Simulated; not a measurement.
Records of electronic-structure calculations. Some values are withheld and marked by numbers in brackets.

```xyz
8
Lattice="3.581 0.000 0.000 -1.790 3.101 0.000 0.000 0.000 28.322" Properties=species:S:1:pos:R:3 subject="Stack of 1T-CrSe2 under Sc2CS2 MXene, unshifted in a perpendicular field" method="plane-wave DFT, PBE-D3(BJ), built-in PAW (and 3 further levels or steps)" program="unnamed code" settings_of_one_run="cutoff 420 eV, 18×18×1 k-mesh, smearing width 0.05 eV, collinear spin, 2 layers, stack of 1T-CrSe2 under Sc2CS2 MXene, unshifted, PAW set soft 2, starting moments -0.07 2.61 -0.03 0.01 -0.01 -0.01 0 -0.02 μB" cost="11 runs, 62 min in all on 4 threads of Arm Neoverse V1, shared host (the runs of this entry)" notes="The program’s warnings: dispersion switch in reach and xc potential rough in thin density. There is no gap over 0.03 eV, with or without the field. For an open d or f shell that can be the fault of a semilocal functional without a Hubbard term. Spin-orbit coupling is left out. The MXene’s terminations sit over the metal atoms of its far layer; the site over carbon or nitrogen, which some compounds prefer, was not run." gap_without_field="none" work_function_upper_face="6.74 eV" step_between_the_vacuum_levels="[1]" equivalent_conductor_thickness_atoms_held="12.4 Å" equivalent_conductor_thickness_atoms_relaxed="12.4 Å"
Se    1.790    1.034    9.000
Cr    0.000    0.000   10.376
Se    0.000    2.067   11.716
S     0.000    2.067   13.974
Sc    1.790    1.034   15.506
C     0.000    0.000   16.581
Sc    0.000    2.067   17.958
S     1.790    1.034   19.322
```

Fill in the bracketed values.

[1] step between the vacuum levels (1T-CrSe2 under Sc2CS2 MXene, AA): 1.30 eV. The two faces differ: the vacuum level above lies 1.30 eV higher than the one below.

[Logs are printed without paths, hosts, clocks, repeated set-up lines and the standing remarks that a program may print on its own settings, such as how far it seeks lower states.]

[Hosts, paths, dates, database ids (printed as entryN), source tags and the programs' standing remarks are cut or masked in the printed files.]

[Maps of the electrostatic potential energy from the program leave out the sawtooth potential of an applied field or a dipole correction, so their vacuum need not be flat; planar profiles and work functions include it.]
